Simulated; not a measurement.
# Rh 3d core-level shift and line attenuation between an outer and a deeper site of a Rh(110) slab

## Problem

Rhodium is a working catalyst, and its reactions happen on the outermost atoms. Photoemission can single these atoms out if their core levels lie at a binding energy different from that of the atoms below. To read such a spectrum one must know where the shift comes from and how much of the signal the deeper atoms still contribute.

Consider a slab of Rh with (110) faces and seven atoms in the repeated cell. Seven equal layers of one atom each make up the slab, so no atom is more than three layers from a face, and the deeper site only approximates the bulk. Potentials, binding energies and work function are computed values. The binding energies refer to the centre of gravity of the 3d doublet.

| quantity | symbol | value | unit | origin |
| --- | --- | --- | --- | --- |
| electrostatic potential at the outer Rh nucleus, from the cell's mean (own nucleus left out) | $\phi_o$ | −7013.628 | V | computed [1] |
| the same at the deeper Rh nucleus | $\phi_d$ | −7013.158 | V | computed [1] |
| 3d binding energy of the deeper site from the Fermi level, total-energy difference with a screened core hole (centre of gravity) | $B_d$ | 306.569 | eV | computed [1] |
| the same for the outer site | $B_o$ | 305.962 | eV | computed [1] |
| depth of the outer site below the outermost atom | $z_o$ | 0 | Å | from the cell |
| depth of the deeper site | $z_d$ | 3.97 | Å | from the cell |
| work function | $\Phi$ | 4.71 | eV | computed [1] |
| valence-electron density (outer electrons over the area times the thickness of the slab plus 2 Å) | $n$ | 0.622 | 1/Å³ | from the cell |
| photon energy | $h\nu$ | 430 | eV | chosen condition |
| emission angle from the normal | $\theta$ | 45 | deg | chosen condition |

[1] Computed: unnamed code, DFT, PBE, plane-wave PAW, own files, scalar-relativistic.

Constants: $\hbar^2/2m_0$ = 3.81 eV Å²; $e^2/4\pi\varepsilon_0$ = 14.4 eV Å; $a_B$ = 0.52918 Å.

1. Find the 3d shift of the outer site relative to the deeper one from the ground-state potential alone.
2. Find how much the screening of the core hole adds.
3. Find the kinetic energy of the electron from the deeper site and its mean free path for plasmon loss.
4. Find how strongly the deeper site's line is attenuated, per atom, at the given emission angle.

## Solution

### The level follows the potential at the nucleus

A 3d orbital of Rh is compact compared with the distances over which the surroundings change. To first order, its level therefore moves rigidly with the electrostatic potential at the nucleus, $\Delta\varepsilon=-e\,\Delta\phi$. Both sites share one Fermi level, so the binding energy counted from it moves the opposite way:

$$\Delta_i=e(\phi_o-\phi_d)=(-7013.628)-(-7013.158)=-0.470\ \text{eV}.$$

The cell's mean potential, from which both values are counted, drops out.

The sign can be argued from the band structure. An outer atom has fewer neighbours, so its 4d band is narrower. This band is more than half full, and narrowing alone would lower the energy to which it is filled. A little charge flows in and raises the local electron energy until the Fermi levels agree. The core level rises with it, and its binding energy falls.

### The hole is screened

Photoemission measures a difference of total energies, $E(N-1)-E(N)$, in which the remaining electrons have relaxed around the hole. With the computed binding energies,

$$\Delta_f=B_o-B_d=305.962-306.569=-0.607\ \text{eV},$$

$$\Delta_f-\Delta_i=(-0.607)-(-0.470)=-0.14\ \text{eV}.$$

If the rigid shift were exact and the holes isolated, this remainder would be purely the change of relaxation energy: the hole would be screened better at the outer site, by 0.14 eV.

### The electron's energy outside and inside

Outside the solid, the electron from the deeper site has

$$E_{kin}=h\nu-B_d-\Phi=430-306.569-4.71=118.7\ \text{eV}.$$

The functional's error in the absolute binding energy enters here, but a few eV matter little for the path length.

For the loss inside, all outer electrons are treated as a uniform free gas:

$$E_F=\frac{\hbar^2}{2m_0}(3\pi^2n)^{2/3}=3.81\times(18.42)^{2/3}=26.6\ \text{eV},$$

$$\hbar\omega_p=\sqrt{8\pi n\,\frac{e^2}{4\pi\varepsilon_0}\,\frac{\hbar^2}{2m_0}}=\sqrt{15.63\times14.4\times3.81}=29.3\ \text{eV}.$$

Counted from the bottom of the band, the electron's energy is

$$E=E_{kin}+\Phi+E_F=118.7+4.71+26.6=150.0\ \text{eV}.$$

### Mean free path

An electron of speed $v$ excites plasmons of wave number $q$ with a weight $dq/q$. Energy conservation requires $q\ge\omega_p/v$. Above about $\omega_p/v_F$ the plasmon breaks up into electron–hole pairs, and the integral is cut there. The prefactor $e^2\omega_p/(4\pi\varepsilon_0\hbar v^2)$ equals $\hbar\omega_p/(2a_BE)$, so that

$$\lambda=\frac{2a_BE}{\hbar\omega_p\ln(v/v_F)},\qquad \frac{v}{v_F}=\sqrt{\frac{150.0}{26.6}}=2.375,$$

$$\lambda=\frac{2\times0.52918\times150.0}{29.3\times0.8649}=6.3\ \text{Å}.$$

### Attenuation

The path from depth $z$ to the surface is $z/\cos\theta$. Relative to the outer site,

$$\frac{I_d}{I_o}=\exp\left(-\frac{z_d-z_o}{\lambda\cos\theta}\right)=\exp\left(-\frac{3.97}{6.3\times0.7071}\right)=0.41.$$

An atom at the deeper site thus gives about two fifths of the signal of an outer atom.

This is probably an upper estimate. Electron–hole pairs and d-band transitions, which are left out, shorten $\lambda$. The gas also overstates $E_F$, because the 4d electrons of Rh occupy a much narrower band; a smaller $E_F$ lowers $E$ and enlarges the logarithm, and both shorten $\lambda$. The exponent is about 0.9, so a path shorter by roughly 30 % lowers the ratio by about as much, to near 0.3.

Refraction at the surface acts the other way. If 45° is the angle outside, the path inside is steeper, which raises the ratio by somewhat less than a tenth. Diffraction of the photoelectron by neighbouring atoms can change the ratio in either direction.

### What the potential leaves out

| quantity | by hand | reference | unit | hand value less reference |
| --- | --- | --- | --- | --- |
| initial-state shift, against the total-energy (screened-hole) shift | −0.470 | −0.607 (a) | eV | +0.137 |

(a) Full calculation, as in [1].

The reference is itself a density-functional calculation, with the hole included, and not a measurement. Against it, the ground-state potential gives the right sign and about three quarters of the shift; the estimate is too small in size by 0.137 eV.

Better screening at the outer site is a plausible main cause. The hole draws charge into the partly empty 4d states, and the narrower surface band can supply it more readily. This is argued from the band picture, not shown by the numbers.

Two other effects are mixed into the remainder:

- **Repeated holes.** With one atom per layer in the cell, a hole on one site means a hole on every atom of that plane. Their interaction differs between an outer and an inner plane and cancels only in part.
- **The rigid shift.** The potential at the nucleus omits the finite size of the 3d orbital and the change of the exchange–correlation potential.

The 0.14 eV is therefore an estimate of the screening part, not a precise relaxation energy. A wider surface cell, with the holes farther apart, would test the first of these two doubts.

For Rh(110), then, most of the shift is already present before the photon arrives. It reflects how the more than half-filled 4d band adjusts to missing neighbours, and the response to the hole strengthens it without changing its sign.

Wall times in the study that this comes from, which may hold more runs than are used here (PBE, Rh, 7 atoms, k-mesh 12×16×1), all on 4 threads of Arm Neoverse V1, shared host:

| run | cutoff | wall time |
| --- | --- | --- |
| relaxation of atoms | 420 eV | 64 s |
| SCF, core-level binding energies and fields at the nuclei | 540 eV | 4.2 min |
